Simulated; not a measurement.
# Vacuum-level step, gap and interlayer charge of an AA-stacked H-GaAs-H bilayer

## Problem

A buckled GaAs layer in the chair form carries hydrogen on gallium at one face and on arsenic at the other. The faces are unlike, so the layer has a dipole along its normal, and an electron leaving through one face needs a different energy from one leaving through the other. In a stack of such sheets the dipoles also shift the bands of one sheet against those of the next. This matters for the choice of contacts and for keeping electrons and holes apart.

The layer is treated as a hypothetical material: its cell was built from a structure type and relaxed in the calculation. Two sheets are stacked the same way up, each atom above its like (AA).

| quantity | symbol | value | unit | origin |
| --- | --- | --- | --- | --- |
| dipole of a cell of the monolayer along the upward normal | p | −0.09861 | e Å | computed [1] |
| area of its cell | A | 14.16 | Å² | computed [1] |
| distance between its outer atomic planes | t | 3.873 | Å | computed [1] |
| sheets in the stack | n | 2 | – | from the cell |
| distance between the mid-planes of neighbouring sheets | d | 4.881 | Å | computed [1] |
| dipole per unit field of the monolayer's cell, small fields | α | 0.2981 | e Å²/V | computed [2] |
| computed step of the stack | Δ_n^ref | 2.294 | eV | computed [1] |
| gap of the monolayer | E(g,1) | 1.771 | eV | computed [1] |
| area of the stack's cell | A_s | 14.18 | Å² | computed [1] |

[1] Computed: unnamed code, plane-wave DFT, PBE-D3(BJ), built-in PAW.

[2] Computed: unnamed code, plane-wave DFT, PBE-D3(BJ), built-in PAW; response to a field along the normal, atoms held.

Constants: ε_0 = 8.8542×10⁻¹² F/m; e = 1.6022×10⁻¹⁹ C; c = 2.9979×10⁸ m/s.

(a) Derive the step in the vacuum level across one sheet and evaluate it.

(b) Find the step across two sheets if each keeps its own dipole.

(c) Find the gap of the stack on the same assumption.

(d) The full calculation gives a different step for the stack. Find the charge that would have to move between the two sheets to explain the difference, and decide whether it can consist of free carriers.

## The step across one sheet

Let ρ(z) be the charge density averaged over the plane of the layer. Poisson's equation for the averaged potential φ is

d²φ/dz² = −ρ(z)/ε₀

With no applied field, the field below the layer is zero; because the layer is neutral, it is zero above as well. Integrating twice, the second time by parts, leaves the first moment of the charge, which is the dipole per area:

φ(above) − φ(below) = p/(ε₀A)

An electron has charge −e, so its vacuum level changes on going up by

Δ₁ = −e p/(ε₀A)

With lengths in Å and charges in e, the convenient form of the permittivity is

ε̃₀ = (8.8542×10⁻¹² F/m)/(1.6022×10⁻¹⁹ C) × 10⁻¹⁰ m/Å = 0.005526 e/(V Å)

The step is then

Δ₁ = −(−0.09861 e Å)/(0.005526 e/(V Å) × 14.16 Å²) → 1.260 eV

The dipole points down, and the vacuum level is lower on that side, as it should be.

The molecular unit shows how small a dipole does this. Since 1 D = 10⁻²¹/c C m, with c in m/s,

p = −0.09861 × 1.6022×10⁻¹⁹ × 10⁻¹⁰ × 2.9979×10⁸ × 10²¹ = −0.474 D

Spread evenly over the distance between the outer atomic planes, the step would mean a field of

F = 1.260 V/3.873 Å × 10 Å/nm = 3.25 V/nm

This is only a mean; the true field varies strongly from one atomic plane to the next.

## Two sheets and their band edges

Poisson's equation is linear. If each sheet keeps the charge density it had alone, the dipoles add, even where the densities overlap:

Δₙ = n Δ₁ = 2 × 1.260 eV = 2.520 eV

The bands of the upper sheet ride on the step made by the lower one. The highest valence states therefore lie in the upper sheet and the lowest conduction states in the lower. If states of the two sheets do not mix, the gap is

E_g,n = E_g,1 − (n − 1)|Δ₁|

E_g,2 = 1.771 eV − 1 × 1.260 eV = 0.511 eV

## The charge equivalent to the missing step

Suppose q electrons per cell move from the lower sheet to the upper. As charged plates, the two sheets have a field of magnitude q/(ε₀A) between them and none outside. Each sheet thus feels this field on one face only, a mean of one half. The two induced dipoles together equal that of one sheet in the whole field, and they oppose the step. The spacing d is thereby shortened by a screening length ℓ:

ℓ = α/(ε₀A) = 0.2981/(0.005526 × 14.16) = 3.810 Å

d_eff = d − ℓ = 4.881 Å − 3.810 Å = 1.07 Å

The charge must make up the difference between the computed step and the sum:

q = (Δₙʳᵉᶠ − Δₙ) ε₀A/[(n − 1) d_eff]

q = (2.294 − 2.520) × 0.005526 × 14.16/1.07 = −0.0165 e

The minus sign means that electrons move down, from the upper sheet to the lower. As a sheet density this is

nₛ = 0.0165/(14.16 Å²) × 10¹⁶ Å²/cm² = 1.17×10¹³ cm⁻²

These are not free carriers. The staircase leaves a gap, so no valence states of the upper sheet lie above empty states of the lower. The number restates the missing step through a plate model and is no independent evidence of transfer.

## What the full calculation shows

| quantity | model | reference value | unit | model less reference |
| --- | --- | --- | --- | --- |
| vacuum step of the stack | 2.520 | 2.294 (a) | eV | +0.23 (+9.9 %) |
| gap of the stack (a negative value means overlapping bands) | 0.511 | 0.763 (a) | eV | −0.252 |

(a) Full calculation, as in [1].

The references are density-functional calculations of the whole stack with the PBE functional and a dispersion correction, the same level as the single-sheet data. For one sheet the relation between dipole and step is an identity; the comparison tests whether the steps of two sheets add.

They do so to about a tenth, with the sum too large by 0.226 eV. The change of cell area from 14.16 to 14.18 Å² accounts for only a few meV. Since frozen densities would add exactly, the rest must come from a change of the two sheets themselves.

The geometry points to the interface. The spacing exceeds the thickness between outer atomic planes by only 1.008 Å, so the facing hydrogen layers, which are offset sideways, nearly interlock. Their electron clouds overlap and push each other aside, and the bonds polarise. It is argued, not shown, that this bound rearrangement supplies the opposing dipole.

The gap supports this reading. A dipole between the two sheets that lowers the total step by 0.226 eV also lowers the upper sheet's bands by that amount and widens the gap equally. This covers all but 0.026 eV of the 0.252 eV by which the staircase gap is too small. The two misses are therefore largely one. In the full calculation the remainder appears as a gap within each sheet that is wider in the stack than alone, by roughly 0.02 eV.

The staircase formula could not be carried to a third sheet: two steps of Δ₁ exceed the single-sheet gap, so the bands would overlap and real carriers would flow.

## The limiting inputs

For the gap of a real stack, the weakest input is E_g,1. A semilocal functional usually makes gaps too small, and any correction to E_g,1 passes to the stack's gap one for one. The full calculation shares this error, so the comparison cannot reveal it.

For the charge, the weakest input is α, because q varies as 1/(d − ℓ) and ℓ takes up most of d. An increase of 5 % in α shortens d_eff by about 0.2 Å and raises the magnitude of q by roughly a fifth. The value of α was found with the atoms held; letting them respond would be expected to raise both α and the inferred charge.

Measured cost of this study's runs, whether or not they are used above (PBE-D3(BJ), GaAsH2, k-mesh 12×12×1, cutoff 420 eV), on shared hosts:

| run | atoms | hardware | runs | wall time |
| --- | --- | --- | --- | --- |
| SCF, bands and DOS | 8 | 4 threads of Arm Neoverse V2 | 1 | 39 s |
| relaxation of atoms | 8 | 4 threads of Arm Neoverse V2 | 2 | 20 to 22 s each |
| SCF, bands and DOS | 4 | 2 threads of Arm Neoverse V1 | 1 | 11 s |
| SCF and bands | 4 | 2 threads of Arm Neoverse V1 | 2 | 11 to 12 s each |
